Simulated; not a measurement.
# Stack of 2H-WSe2 under Zr2CS2 MXene, upper layer turned by 180° in a perpendicular field, part 2 of 2

What dipole does a perpendicular field induce in the stack of 2H-WSe2 under Zr2CS2 MXene, upper layer turned by 180°? A positive field points along +c.

Plane-wave DFT, PBE-D3(BJ), built-in PAW (the session's first sound run).

So far. Step 9 (Relaxing in the field, field 0.1 V/Å): The dipole is 0.0150 e·Å, 0.0731 e·Å from its value without field. Step 10 (Field on, atoms free, field -0.1 V/Å): The dipole is -0.136 e·Å, -0.0774 e·Å from its value without field.

**11. Response, atoms relaxed**

This step: plane-wave DFT, PBE-D3(BJ), built-in PAW; response to a field along the normal, atoms relaxed.

The same analysis on the two relaxed runs holds the ionic part too; their mesh is coarser, so small differences from the held value can come from that.

This step gave:

- equivalent conductor thickness p/(ε₀AE): 13.75 Å

The dipole of the cell by applied field:

```
applied field (V/Å)  dipole of the cell (e·Å)
            -0.1000                    -0.136
             0.1000                    0.0150
```

The local field over applied field oscillates, so the rows of the table below give means over windows of 1 Å about each position, cut where the curve ends. Its maxima inside the range that stand out by 2 % of the span (Å: value): 10.4: 0.0206, 12.5: 0.102, 14.3: 0.193, 15.7: 0.112, 17.2: 0.0868, 18.7: 0.0383. Its minima: 9.8: -0.0602, 11.6: -0.0945, 13.2: 0.0207, 15.1: 0.0325, 16.5: -0.0473, 18.2: -0.00909, 19.4: -0.0662.

Local field over the applied field, running mean. From the potentials at -0.1 and 0.1 V/Å; running mean over 2.5 Å. The local field over applied field by z; means over each step:

```
z (Å)  local field over applied field
    5                           0.994
    6                           0.962
    7                           0.827
    8                           0.460
    9                           0.168
   10                         -0.0247
   11                         -0.0185
   12                        -0.00548
   13                          0.0446
   14                           0.131
   15                          0.0673
   16                          0.0469
   17                          0.0328
   18                         0.00865
   19                        -0.00831
   20                          0.0519
   21                           0.211
   22                           0.543
   23                           0.793
   24                           0.973
   25                           0.998
```

The induced electron density oscillates, so the rows of the table below give means over windows of 1 Å about each position, cut where the curve ends. Its maxima inside the range that stand out by 2 % of the span (Å: e/Å³ per V/Å): 9.3: 0.0609, 11.1: 0.0155, 12.5: 0.0688, 16.2: 0.00351, 17.6: 0.00343, 20.2: 0.00473. Its minima: 8.7: -0.0634, 10.1: -0.0171, 12.1: -0.0696, 15.7: -0.00267, 17.0: -0.00189, 18.4: -0.00556, 21.6: -0.00985.

Electrons, planar mean, per unit field. Induced electron density against z; means over each step:

z (Å), induced electron density (e/Å³ per V/Å) and a bar from the least value:
```
        5     0.0000 #############
        6     0.0002 #############
        7     0.0009 ##############
        8    -0.0052 #########
        9    -0.0009 ############
       10    -0.0044 ##########
       11     0.0075 ##################
       12    -0.0184 
       13     0.0240 ##############################
       14     0.0043 ################
       15     0.0015 ##############
       16     0.0006 #############
       17    -0.0001 #############
       18    -0.0008 ############
       19    -0.0015 ############
       20     0.0026 ###############
       21    -0.0021 ############
       22    -0.0069 ########
       23    -0.0011 ############
       24    -0.0001 #############
       25     0.0000 #############
```

The induced dipole is that of a conductor 13.75 Å thick.

**12. With spin-orbit coupling, k-mesh 12×12×1**

This step: plane-wave DFT, PBE, fully relativistic PAW with spin-orbit coupling.

Heavy atoms split their bands by spin-orbit coupling, so this run uses fully relativistic files and two-component states.

input.yaml

```yaml
crystal:
  lattice:
    - [3.3826690345, 0.0, 0.0]
    - [-1.6913345173, 2.9294773165, 0.0]
    - [0.0, 0.0, 29.9389645483]
  atoms:
    - { symbol: Se, position: [0.3333333333, 0.6666666667, 0.3006115988] }
    - { symbol: W, position: [0.0, 0.0, 0.3557063918] }
    - { symbol: Se, position: [0.3333333333, 0.6666666667, 0.410526401] }
    - { symbol: S, position: [0.0, 0.0, 0.5031960659] }
    - { symbol: Zr, position: [0.6666666667, 0.3333333333, 0.5568428356] }
    - { symbol: C, position: [0.3333333333, 0.6666666667, 0.6011335077] }
    - { symbol: Zr, position: [0.0, 0.0, 0.6460633702] }
    - { symbol: S, position: [0.6666666667, 0.3333333333, 0.6993884012] }
kpoints:
  mp_grid: { grid: [12, 12, 1] }
  band_path:
    path: [[0, 0, 0], [0.5, 0, 0], [0.33333333, 0.33333333, 0], [0, 0, 0]]
    npoints: 16
hamiltonian:
  xc: pbe
  pseudopotentials: { kind: paw_fr }
magnetization:
  noncollinear: true
  spin_orbit: true
scf:
  occupations: { method: fermi_dirac, width: 0.02585 }
  convergence: { dr2_threshold: 1.0e-09 }
efield:
  axis: 3
  dipole_correction: true
  ramp_position: 0.97
  ramp_width: 0.06
  amplitude: 0
output:
  write_potential: true
  write_density: true
  volumetric_format: npy
```

Started as:

```
$ dft run input.yaml --threads 4 --pin off --max-ram 6144MiB --backend cpu --events-out ev --progress --plain --runs-dir out
```

Wall time 3.1 min (4 threads of Arm Neoverse V2, shared host); peak memory 3.1 GiB; 12 min of CPU time.

This step gave:

- energy at zero smearing: -31779.8533 eV
- work function, upper face: 6.183 eV
- work function, lower face: 5.001 eV
- dipole along the normal: -0.06473 e·Å
- step between the vacuum levels: 1.182 eV

Electronic bands along the path, in eV, zero at the Fermi level:

```csv
point,band 83,band 84,band 85,band 86,band 87,band 88,band 89,band 90
Γ,0.43,0.43,0.50,0.50,1.39,1.39,1.40,1.40
halfway,-0.84,-0.84,-0.58,-0.57,0.29,0.30,1.85,1.95
M,-0.95,-0.95,-0.46,-0.46,-0.44,-0.44,1.87,1.87
halfway,-1.40,-1.36,-0.73,-0.36,0.93,0.93,1.62,1.83
K,-2.13,-2.12,-0.41,0.08,1.09,1.12,2.49,2.54
halfway,-1.04,-1.02,-1.00,-0.79,1.29,1.33,1.49,1.50
Γ,0.43,0.43,0.50,0.50,1.39,1.39,1.40,1.40
```

The work function of the upper face is 6.18 eV.

**13. With spin-orbit coupling, k-mesh 12×12×1, field 0.1 V/Å**

The same in a field along the normal.

Changes to input.yaml since step 12:

```diff
@@ -16,5 +16,3 @@
   mp_grid: { grid: [12, 12, 1] }
-  band_path:
-    path: [[0, 0, 0], [0.5, 0, 0], [0.33333333, 0.33333333, 0], [0, 0, 0]]
-    npoints: 16
+  band_path: { path: [[0, 0, 0], [0.12, 0, 0]], npoints: 24 }
 hamiltonian:
@@ -33,3 +31,3 @@
   ramp_width: 0.06
-  amplitude: 0
+  amplitude: 0.1
 output:
```

Run time: 2.5 min. Hardware: 4 threads; peak memory 3.1 GiB.

Numbers from this step:

```yaml
energy_at_zero_smearing: -31779.8506 eV
dipole_along_the_normal: 0.01022 e·Å
```

The dipole is 0.0102 e·Å.

**14. Spin splitting near the zone centre**

This step: plane-wave DFT, PBE, fully relativistic PAW with spin-orbit coupling; spin splitting near the zone centre.

Levels that meet at the zone centre are followed outwards; a split that grows in proportion to k gives the Rashba parameter as ΔE/2k.

Numbers from this step:

```
largest split over 2k that stays linear in k : 0.1057 eV Å
```

Groups of levels that meet at the zone centre and whose split, tested at two k, grows in proportion to k or stays under 1 meV; groups that fail this test are left out. Spin splitting, by row:

```
level at the first point (eV from the Fermi level)  states  split at k = 0.032 1/A (eV)  split over 2k (eV Å)
                                            -1.427       2                      1.00e-4                     0
                                            -1.161       2                      2.00e-4                     0
                                            -0.721       2                       0.0068                0.1057
                                             1.597       2                       0.0028               0.04352
```

**15. The same run with other settings**

This step: plane-wave DFT, PBE-D3(BJ), built-in PAW.

A run with a changed input: it repeats the earlier run at 0.1 V/Å with efield.amplitude from 0.1 to -0.3 and efield.dipole_correction from true to false.

input.yaml, the sections that differ from step 13:

```yaml
kpoints:
  mp_grid: { grid: [18, 18, 1] }
  band_path:
    path: [[0, 0, 0], [0.5, 0, 0], [0.33333333, 0.33333333, 0], [0, 0, 0]]
    npoints: 16
hamiltonian:
  xc: pbe
  dispersion: d3bj
scf:
  occupations: { method: fermi_dirac, width: 0.02585 }
  convergence: { dr2_threshold: 1.0e-10 }
efield:
  axis: 3
  dipole_correction: false
  ramp_position: 0.97
  ramp_width: 0.06
  amplitude: -0.3
# crystal, output: as in step 13
# magnetization: removed
```

The job ended after 29 s (4 threads; peak memory 1.1 GiB).

```
                     quantity  this run  earlier run  difference
dipole along the normal (e·Å)   -0.5314      0.01748       -0.55
```

The applied field differs, and the slope found earlier predicts a dipole of -0.285 e·Å; this run gives -0.531 e·Å, 0.25 e·Å less.

With the dipole correction off, the periodic images add a field of their own to the typed one.

These numbers are not those of the isolated slab.

**16. A changed input**

An input spoilt on purpose, to show how the run answers: it repeats the earlier run at 0.1 V/Å with efield.ramp_position from 0.97 to 0.504, and scf.max_iter set to 60.

Changes to input.yaml since step 15:

```diff
@@ -25,8 +25,9 @@
   convergence: { dr2_threshold: 1.0e-10 }
+  max_iter: 60
 efield:
   axis: 3
-  dipole_correction: false
-  ramp_position: 0.97
+  dipole_correction: true
+  ramp_position: 0.504
   ramp_width: 0.06
-  amplitude: -0.3
+  amplitude: 0.1
 output:
```

It took 0.33 s on 4 threads; peak memory 0.51 GiB.

The input was rejected at the start.

The program's message: “Error: efield: ion 3 (S) at fractional coordinate 0.5032 along the field axis lies inside the sawtooth ramp with 2 of the planes that the density is read on at each end, [0.4947, 0.5733] — the ramp mu …”

The fault put into the input: the ramp among the atoms.

**17. Summary of results**

```
gap without field                                       : none
work function, upper face                               : 6.17 eV
step between the vacuum levels                          : 1.06 eV
equivalent conductor thickness, atoms held              : 13.8 Å
equivalent conductor thickness, atoms relaxed           : 13.7 Å
largest split over 2k that stays linear in k at 0.1 V/Å : 0.106 eV Å
```

**Reading.** The induced dipole equals that of a perfect conductor 13.82 Å thick, while the outer atoms lie 11.94 Å apart. The two faces differ: the vacuum level above lies 1.06 eV higher than the one below. There is no gap over 0.03 eV, with or without the field. The main runs have no spin polarisation; a magnetic state could lie lower and would change these results. The field series itself is without spin-orbit coupling. The MXene's terminations sit over the metal atoms of its far layer; the site over carbon or nitrogen, which some compounds prefer, was not run.

[Logs are printed without paths, hosts, clocks, repeated set-up lines and the standing remarks that a program may print on its own settings, such as how far it seeks lower states.]

[Hosts, paths, dates, database ids (printed as entryN), source tags and the programs' standing remarks are cut or masked in the printed files.]

[Maps of the electrostatic potential energy from the program leave out the sawtooth potential of an applied field or a dipole correction, so their vacuum need not be flat; planar profiles and work functions include it.]
